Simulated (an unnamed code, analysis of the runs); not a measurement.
# Scatterers in a linear Ag chain, part 2 of 3

Which defect blocks the current most, and in which spin?

unnamed code; DFT LDA, plane waves, PAW; relaxation of a chain's period (the session's first sound run).

So far, transmission at the energy nearest the Fermi level, one spin: step 5 (transmission, 14 atoms, defect SS set into the chain) 0.466.

### 6. Landauer integrals, 14 atoms

This step: Landauer integrals over the computed T(E), interpolated linearly between its energies (analysis of the runs above).

Conductance and thermopower are moments of T(E) over the thermal window; sliding the window along E stands for a gate that leaves T(E) rigid.

This step gave:

```
conductance at 300 K, interpolated from T(E) : 0.4633 G₀
thermopower at 300 K                         : 8.908 μV/K
Lorenz number over L0                        : 0.9946
```

T(E) held rigid; rough near sharp steps of T(E). Conductance at 300 K against shift of the leads' level:

| shift of the leads' level (eV) | conductance at 300 K (G₀) |
| --- | --- |
| -1.15 | 0.00628 |
| -1.05 | 0.0995 |
| -1.00 | 0.288 |
| -0.90 | 0.837 |
| -0.85 | 0.941 |
| -0.75 | 0.950 |
| -0.70 | 0.916 |
| -0.60 | 0.814 |
| -0.55 | 0.763 |
| -0.45 | 0.684 |
| -0.40 | 0.655 |
| -0.30 | 0.610 |
| -0.25 | 0.589 |
| -0.15 | 0.543 |
| -0.10 | 0.518 |
| 0.00 | 0.463 |
| 0.05 | 0.435 |
| 0.15 | 0.379 |
| 0.20 | 0.352 |
| 0.30 | 0.304 |
| 0.35 | 0.282 |
| 0.45 | 0.244 |
| 0.50 | 0.228 |
| 0.60 | 0.201 |
| 0.65 | 0.190 |
| 0.75 | 0.170 |
| 0.80 | 0.162 |
| 0.90 | 0.149 |
| 0.95 | 0.143 |
| 1.05 | 0.133 |
| 1.10 | 0.129 |
| 1.20 | 0.122 |
| 1.25 | 0.118 |
| 1.35 | 0.113 |
| 1.40 | 0.110 |
| 1.50 | 0.105 |
| 1.55 | 0.103 |
| 1.65 | 0.0978 |

T(E) held rigid; rough near sharp steps of T(E). Table of thermopower at 300 K by shift of the leads' level:

shift of the leads' level (eV), thermopower at 300 K (μV/K) and a bar from the least value:
```
    -1.15       -317 
    -1.05       -186 ############
    -0.95        -70 #######################
    -0.85         -9 ############################
    -0.75          3 #############################
    -0.65          9 ##############################
    -0.55          9 ##############################
    -0.45          7 ##############################
    -0.40          6 ##############################
    -0.30          5 #############################
    -0.20          6 ##############################
    -0.10          7 ##############################
     0.00          9 ##############################
     0.10         10 ##############################
     0.20         11 ##############################
     0.30         11 ##############################
     0.40         10 ##############################
     0.50         10 ##############################
     0.60          9 ##############################
     0.70          8 ##############################
     0.80          7 ##############################
     0.90          6 ##############################
     0.95          6 ##############################
     1.05          5 #############################
     1.15          4 #############################
     1.25          4 #############################
     1.35          4 #############################
     1.45          3 #############################
     1.55          3 #############################
     1.65          4 #############################
```

The two levels move by half the bias each and T(E) is held rigid. Table of current from the zero-bias T(E) by bias:

| bias (V) | current from the zero-bias T(E) (μA) |
| --- | --- |
| 0.000 | 0 |
| 0.100 | 3.59 |
| 0.200 | 7.17 |
| 0.300 | 10.8 |
| 0.400 | 14.3 |
| 0.500 | 17.9 |
| 0.600 | 21.4 |
| 0.700 | 25.0 |
| 0.800 | 28.5 |
| 0.900 | 32.1 |
| 1.000 | 35.7 |
| 1.100 | 39.4 |
| 1.200 | 43.3 |
| 1.300 | 47.3 |
| 1.400 | 51.5 |
| 1.500 | 55.8 |
| 1.600 | 60.1 |
| 1.700 | 64.4 |
| 1.800 | 68.5 |
| 1.900 | 71.9 |
| 2.000 | 74.1 |

By hand, Mott's formula: S = −(π²k²T/3e) d ln T/dE, and π²k²T/3e = 7.33 μV/K × eV at 300 K. The computed T is 0.505 at -0.075 eV and 0.426 at +0.065 eV, so d ln T/dE ≈ -1.22 per eV and S ≈ 8.93 μV/K, against 8.91 from the integrals.

The thermopower is 8.91 μV/K. The Lorenz ratio is 0.99, where the Wiedemann-Franz law gives 1. Moving the level by up to 0.1 eV either way gives 7.4 to 10 μV/K.

### 7. Relaxing the junction, 14 atoms, spin collinear, defect CO placed at the side, bridge site

This step: DFT LDA, plane waves, PAW; relaxation of a junction in a chain, ends held (unnamed code).

System of this step: linear Ag chain, CO placed at the side, bridge site. The cell holds 14 atoms: 12 Ag, 1 C and 1 O. Cell: a = 7.500 Å, b = 7.500 Å, c = 30.528 Å, α = 90.0°, β = 90.0°, γ = 90.0°. Regions: held atoms, 7 atoms (7 Ag); free atoms, 7 atoms (5 Ag, 1 C and 1 O). Vacuum lies along a and b. The structure's axis is c.

input.yaml

```yaml
crystal:
  lattice:
    - [7.5, 0.0, 0.0]
    - [0.0, 7.5, 0.0]
    - [0.0, 0.0, 30.5284161237]
  atoms:
    - { symbol: Ag, position: [0.5, 0.5, 0.0] }
    - { symbol: Ag, position: [0.5, 0.5, 0.083333333] }
    - { symbol: Ag, position: [0.5, 0.5, 0.166666667] }
    - { symbol: Ag, position: [0.5, 0.5, 0.25] }
    - { symbol: Ag, position: [0.5, 0.5, 0.333333333] }
    - { symbol: Ag, position: [0.5, 0.5, 0.416666667] }
    - { symbol: Ag, position: [0.5, 0.5, 0.5] }
    - { symbol: Ag, position: [0.5, 0.5, 0.583333333] }
    - { symbol: Ag, position: [0.5, 0.5, 0.666666667] }
    - { symbol: Ag, position: [0.5, 0.5, 0.75] }
    - { symbol: Ag, position: [0.5, 0.5, 0.833333333] }
    - { symbol: Ag, position: [0.5, 0.5, 0.916666667] }
    - { symbol: C, position: [0.5, 0.722191007, 0.544171961] }
    - { symbol: O, position: [0.5, 0.87552434, 0.544171961], spin: 0.3 }
magnetization:
  spin_polarized: true
kpoints:
  mp_grid: { grid: [1, 1, 2] }
scf:
  occupations: { method: fermi_dirac, width: 0.05 }
hamiltonian:
  xc: lda
relax:
  constraints: [{ sites: [0, 1, 2, 3, 9, 10, 11] }]
  f_tol: 0.03
  max_steps: 40
```

Run with:

```
dft run input.yaml --threads 4 --pin off --max-ram 8192MiB --backend cpu --events-out ev --progress --plain --runs-dir out
```

It took 3.6 min on 4 threads of Arm Neoverse V2, shared host; peak memory 3.5 GiB.

The steps of the relaxation:

| step | energy less that of the first step (eV) | largest force component (eV/Å) |
| --- | --- | --- |
| 1 | 0.0000 | 1.0364 |
| 2 | -0.1332 | 0.4909 |
| 3 | -0.2281 | 0.3761 |
| 4 | -0.2991 | 0.1908 |
| 5 | -0.3545 | 0.1667 |
| 6 | -0.3770 | 0.0968 |
| 7 | -0.3919 | 0.0342 |
| 8 | -0.4022 | 0.0603 |
| 9 | -0.4066 | 0.0582 |
| 10 | -0.4076 | 0.0421 |
| 11 | -0.4084 | 0.0110 |
| 12 | -0.4084 | 0.0110 |
| 13 | -0.4085 | 0.0127 |

The run keeps the 2 symmetry operations that it works with, so distortions that break them were not tested.

The atoms that moved most (Å):

| atom | dx | dy | dz | length |
| --- | --- | --- | --- | --- |
| Ag9 | 0.000 | -0.916 | 0.101 | 0.921 |
| Ag5 | 0.000 | 0.805 | -0.109 | 0.812 |
| Ag6 | 0.000 | -0.326 | -0.312 | 0.452 |
| Ag7 | 0.000 | 0.121 | -0.336 | 0.357 |
| C13 | 0.000 | -0.298 | -0.058 | 0.304 |
| O14 | 0.000 | -0.298 | -0.012 | 0.299 |
| Ag8 | 0.000 | -0.028 | 0.247 | 0.249 |

The relaxed structure:

```cif
data_structure
_symmetry_space_group_name_H-M 'P 1'
_symmetry_Int_Tables_number 1
_cell_length_a 7.5000
_cell_length_b 7.5000
_cell_length_c 30.5284
_cell_angle_alpha 90.000
_cell_angle_beta 90.000
_cell_angle_gamma 90.000
_cell_volume 1717.22
loop_
_atom_site_label
_atom_site_type_symbol
_atom_site_fract_x
_atom_site_fract_y
_atom_site_fract_z
_atom_site_occupancy
Ag1 Ag 0.50000 0.50000 0.00000 1
Ag2 Ag 0.50000 0.50000 0.08333 1
Ag3 Ag 0.50000 0.50000 0.16667 1
Ag4 Ag 0.50000 0.50000 0.25000 1
Ag5 Ag 0.50000 0.60729 0.32975 1
Ag6 Ag 0.50000 0.45649 0.40643 1
Ag7 Ag 0.50000 0.51609 0.48900 1
Ag8 Ag 0.50000 0.49632 0.59143 1
Ag9 Ag 0.50000 0.37793 0.66997 1
Ag10 Ag 0.50000 0.50000 0.75000 1
Ag11 Ag 0.50000 0.50000 0.83333 1
Ag12 Ag 0.50000 0.50000 0.91667 1
C13 C 0.50000 0.68246 0.54227 1
O14 O 0.50000 0.83573 0.54376 1
```

This step gave:

| Item | Value |
| --- | --- |
| energy at zero smearing | -90270.4811 eV |

The largest force component on a free atom ends at 0.013 eV/Å, under the limit of 0.03. C ends nearest to O at 1.15 Å, Ag at 2.05 Å and Ag at 2.05 Å. 3 atoms of the wire itself, hydrogen apart, moved by over 0.45 Å, up to 0.92 Å.

### 8. The open system, 14 atoms, defect CO placed at the side, bridge site

This step: DFT LDA, plane waves, PAW; transmission of a junction in a chain (unnamed code).

The transmission is computed for this geometry in the same way.

input.yaml

```yaml
crystal:
  lattice:
    - [7.5, 0.0, 0.0]
    - [0.0, 7.5, 0.0]
    - [0.0, 0.0, 30.5284161237]
  atoms:
    - { symbol: Ag, position: [0.5, 0.5, 0.0] }
    - { symbol: Ag, position: [0.5, 0.5, 0.083333333] }
    - { symbol: Ag, position: [0.5, 0.5, 0.166666667] }
    - { symbol: Ag, position: [0.5, 0.5, 0.25] }
    - { symbol: Ag, position: [0.5, 0.6072947444, 0.3297508379] }
    - { symbol: Ag, position: [0.5, 0.4564893364, 0.4064346643] }
    - { symbol: Ag, position: [0.5, 0.5160916026, 0.4889974081] }
    - { symbol: Ag, position: [0.5, 0.4963218922, 0.5914336796] }
    - { symbol: Ag, position: [0.5, 0.3779252449, 0.6699681782] }
    - { symbol: Ag, position: [0.5, 0.5, 0.75] }
    - { symbol: Ag, position: [0.5, 0.5, 0.833333333] }
    - { symbol: Ag, position: [0.5, 0.5, 0.916666667] }
    - { symbol: C, position: [0.5, 0.6824562579, 0.5422738205] }
    - { symbol: O, position: [0.5, 0.8357252326, 0.543764938] }
kpoints:
  mp_grid: { grid: [1, 1, 4] }
scf:
  occupations: { method: fermi_dirac, width: 0.05 }
hamiltonian:
  xc: lda
output:
  transmission:
    e_range: [-2, 2]
    de: 0.035
    kmesh: [1, 1]
    reduced_basis: true
    leads: [[11, 0]]
  dos: { projected: true, e_range: [-4, 3] }
  write_potential: true
  write_density: true
  volumetric_format: npy
```

It took 60 s on 4 threads; peak memory 2.8 GiB; 3.7 min of CPU time.

This step gave:

| Property | Result |
| --- | --- |
| energy at zero smearing | -90270.4871 eV |
| transmission at the energy nearest the Fermi level, one spin | 0.2180 |
| step of the lead's Hamiltonian | 27.4 meV |
| conductance of the junction | 0.2177 G₀ |

Transmission, one spin against energy, zero at the Fermi level:

energy (eV), transmission, one spin and a bar:
```
   -2.000      0.002 
   -1.895      0.001 
   -1.790      0.001 
   -1.685      0.000 
   -1.615      0.000 
   -1.510      0.000 
   -1.405      0.000 
   -1.300      0.000 
   -1.195      0.000 
   -1.090      0.153 #####
   -0.985      0.161 #####
   -0.915      0.168 #####
   -0.810      0.178 #####
   -0.705      0.178 #####
   -0.600      0.173 #####
   -0.495      0.174 #####
   -0.390      0.182 ######
   -0.285      0.195 ######
   -0.215      0.203 ######
   -0.110      0.213 ######
   -0.005      0.218 #######
    0.100      0.219 #######
    0.205      0.221 #######
    0.310      0.228 #######
    0.415      0.247 ########
    0.485      0.269 ########
    0.590      0.319 ##########
    0.695      0.400 ############
    0.800      0.521 ################
    0.905      0.685 #####################
    1.010      0.859 ##########################
    1.115      0.972 ##############################
    1.185      0.985 ##############################
    1.290      0.930 ############################
    1.395      0.838 ##########################
    1.500      0.753 #######################
    1.605      0.690 #####################
    1.710      0.650 ####################
    1.815      0.629 ###################
    1.885      0.624 ###################
```

Open channels of the lead, one spin against energy, zero at the Fermi level:

| energy (eV) | open channels of the lead, one spin |
| --- | --- |
| -2.00 | 3 |
| -1.90 | 3 |
| -1.79 | 3 |
| -1.69 | 3 |
| -1.58 | 1 |
| -1.48 | 1 |
| -1.37 | 0 |
| -1.23 | 0 |
| -1.12 | 1 |
| -1.02 | 1 |
| -0.92 | 1 |
| -0.81 | 1 |
| -0.70 | 1 |
| -0.60 | 1 |
| -0.49 | 1 |
| -0.39 | 1 |
| -0.28 | 1 |
| -0.18 | 1 |
| -0.07 | 1 |
| -0.01 | 1 |
| 0.07 | 1 |
| 0.17 | 1 |
| 0.28 | 1 |
| 0.38 | 1 |
| 0.48 | 1 |
| 0.59 | 1 |
| 0.69 | 1 |
| 0.80 | 1 |
| 0.91 | 1 |
| 1.01 | 1 |
| 1.11 | 1 |
| 1.22 | 1 |
| 1.36 | 1 |
| 1.47 | 1 |
| 1.57 | 1 |
| 1.68 | 1 |
| 1.78 | 1 |
| 1.89 | 1 |
| 1.99 | 1 |

Projected DOS an atom over height of the atomic layer and energy from the Fermi level. Layers: Ag Ag Ag Ag Ag Ag Ag CO Ag Ag Ag Ag Ag (hydrogen named only where alone); broadened by a Gaussian of 0.15 eV, since few k-points sample the long cell.

Ten even steps from '_' (0.0 states/eV) to '@' (12.3 states/eV), each cell a mean:
```
______________..__________
______________..__________
__________________________
__________________________
__________________________
__________________________
__________________________
__________________________
__________________________
__________________________
..________..______..______
________....______....____
::::....______________..::
....::::..__________..::::
::::::----..______..::--..
**++++====--______::==**==
********==##______****++##
------====##____..%%==--==
........--::..__..--::....
........::....____..::....
::::::::::..::__::..::::::
..........__@@__@@......::
```
Columns: height of the atomic layer (Å) from 0 to 28.0 (not evenly spaced); rows upwards: energy from the Fermi level (eV) from -3.98 to 1.47.

The conductance is 0.218 G₀, with 1 channel a spin open in the lead. The lead's Hamiltonian steps by 27.4 meV, which the program calls too much for a lead.

### 9. Conductance and thermopower from T(E), 14 atoms

This step: Landauer integrals over the computed T(E), interpolated linearly between its energies (analysis of the runs above).

This step gave:

```
conductance at 300 K, interpolated from T(E) : 0.2177 G₀
thermopower at 300 K                         : -0.7879 μV/K
Lorenz number over L0                        : 0.9947
```

T(E) held rigid; rough near sharp steps of T(E). Conductance at 300 K against shift of the leads' level:

| shift of the leads' level (eV) | conductance at 300 K (G₀) |
| --- | --- |
| -1.25 | 0.00468 |
| -1.15 | 0.0772 |
| -1.05 | 0.153 |
| -0.95 | 0.164 |
| -0.85 | 0.174 |
| -0.75 | 0.178 |
| -0.65 | 0.176 |
| -0.55 | 0.174 |
| -0.45 | 0.177 |
| -0.35 | 0.187 |
| -0.25 | 0.199 |
| -0.15 | 0.210 |
| -0.05 | 0.216 |
| 0.05 | 0.218 |
| 0.15 | 0.220 |
| 0.25 | 0.224 |
| 0.35 | 0.236 |
| 0.45 | 0.259 |
| 0.55 | 0.300 |
| 0.65 | 0.365 |
| 0.75 | 0.463 |
| 0.85 | 0.598 |
| 0.95 | 0.760 |
| 1.05 | 0.904 |
| 1.15 | 0.973 |
| 1.25 | 0.952 |
| 1.35 | 0.878 |
| 1.45 | 0.793 |
| 1.55 | 0.723 |
| 1.65 | 0.672 |

T(E) held rigid; rough near sharp steps of T(E). Table of thermopower at 300 K by shift of the leads' level:

shift of the leads' level (eV), thermopower at 300 K (μV/K) and a bar from the least value:
```
    -1.25       -355 
    -1.15       -103 #####################
    -1.05        -14 ############################
    -0.95         -4 #############################
    -0.85         -3 #############################
    -0.75          0 #############################
    -0.65          1 ##############################
    -0.55          0 #############################
    -0.45         -3 #############################
    -0.35         -4 #############################
    -0.25         -4 #############################
    -0.15         -3 #############################
    -0.05         -1 #############################
     0.05          0 #############################
     0.15         -1 #############################
     0.25         -2 #############################
     0.35         -5 #############################
     0.45         -9 #############################
     0.55        -13 ############################
     0.65        -16 ############################
     0.75        -19 ############################
     0.85        -19 ############################
     0.95        -15 ############################
     1.05         -9 #############################
     1.15         -2 #############################
     1.25          4 ##############################
     1.35          7 ##############################
     1.45          7 ##############################
     1.55          6 ##############################
     1.65          4 ##############################
```

The two levels move by half the bias each and T(E) is held rigid. Table of current from the zero-bias T(E) by bias:

| bias (V) | current from the zero-bias T(E) (μA) |
| --- | --- |
| 0.000 | 0 |
| 0.100 | 1.69 |
| 0.200 | 3.37 |
| 0.300 | 5.04 |
| 0.400 | 6.69 |
| 0.500 | 8.34 |
| 0.600 | 9.97 |
| 0.700 | 11.6 |
| 0.800 | 13.2 |
| 0.900 | 14.9 |
| 1.000 | 16.6 |
| 1.100 | 18.4 |
| 1.200 | 20.3 |
| 1.300 | 22.3 |
| 1.400 | 24.5 |
| 1.500 | 26.9 |
| 1.600 | 29.5 |
| 1.700 | 32.3 |
| 1.800 | 35.5 |
| 1.900 | 38.9 |
| 2.000 | 42.6 |

The thermopower is -0.788 μV/K. The Lorenz ratio is 0.99, where the Wiedemann-Franz law gives 1. Moving the level by up to 0.1 eV either way gives -2.2 to -0.39 μV/K.

### 10. Relaxing the junction, 12 atoms, spin none, defect one Ag replaced by K

This step: DFT LDA, plane waves, PAW; relaxation of a junction in a chain, ends held (unnamed code).

System of this step: linear Ag chain, one Ag replaced by K. The cell holds 12 atoms: 11 Ag and 1 K. Its edges and angles: a = 7.500 Å, b = 7.500 Å, c = 31.572 Å, α = 90.0°, β = 90.0°, γ = 90.0°. Regions: held atoms, 7 atoms (7 Ag); free atoms, 5 atoms (4 Ag and 1 K). Vacuum lies along a and b. The structure's axis is c.

5 atoms at the defect are free to relax, while 7 stay where the perfect chain has them, so that the ends still repeat as a lead.

input.yaml

```yaml
crystal:
  lattice:
    - [7.5, 0.0, 0.0]
    - [0.0, 7.5, 0.0]
    - [0.0, 0.0, 31.5724161237]
  atoms:
    - { symbol: Ag, position: [0.5, 0.5, 0.0] }
    - { symbol: Ag, position: [0.5, 0.5, 0.080577763] }
    - { symbol: Ag, position: [0.5, 0.5, 0.161155527] }
    - { symbol: Ag, position: [0.5, 0.5, 0.24173329] }
    - { symbol: Ag, position: [0.5, 0.5, 0.322311054] }
    - { symbol: Ag, position: [0.5, 0.5, 0.402888817] }
    - { symbol: K, position: [0.5, 0.5, 0.5] }
    - { symbol: Ag, position: [0.5, 0.5, 0.597111183] }
    - { symbol: Ag, position: [0.5, 0.5, 0.677688946] }
    - { symbol: Ag, position: [0.5, 0.5, 0.75826671] }
    - { symbol: Ag, position: [0.5, 0.5, 0.838844473] }
    - { symbol: Ag, position: [0.5, 0.5, 0.919422237] }
kpoints:
  mp_grid: { grid: [1, 1, 2] }
scf:
  occupations: { method: fermi_dirac, width: 0.05 }
hamiltonian:
  xc: lda
relax:
  constraints: [{ sites: [0, 1, 2, 3, 9, 10, 11] }]
  f_tol: 0.03
  max_steps: 40
```

It took 17 s on 4 threads; peak memory 2 GiB.

The steps of the relaxation:

| step | energy less that of the first step (eV) | largest force component (eV/Å) |
| --- | --- | --- |
| 1 | 0.0000 | 0.0806 |
| 2 | -0.0023 | 0.0366 |
| 3 | -0.0026 | 0.0048 |

Forces are held to the 16 operations that the run works with; a distortion that breaks them can't arise in this run.

The atoms that moved most (Å):

| atom | dx | dy | dz | length |
| --- | --- | --- | --- | --- |
| Ag8 | 0.000 | 0.000 | -0.022 | 0.022 |
| Ag6 | 0.000 | 0.000 | 0.022 | 0.022 |
| Ag9 | 0.000 | 0.000 | -0.019 | 0.019 |
| Ag5 | 0.000 | 0.000 | 0.019 | 0.019 |

This step gave:

```yaml
energy_at_zero_smearing: -83513.9924 eV
```

The largest force component on a free atom ends at 0.005 eV/Å, under the limit of 0.03. K ends nearest to Ag at 3.04 Å and Ag at 3.04 Å.

(Continued in part 3 of 3.)

[Logs are printed without paths, hosts, clocks, repeated set-up lines and the standing remarks that a program may print on its own settings, such as how far it seeks lower states.]

[Hosts, paths, dates, database ids (printed as entryN), source tags and the programs' standing remarks are cut or masked in the printed files.]
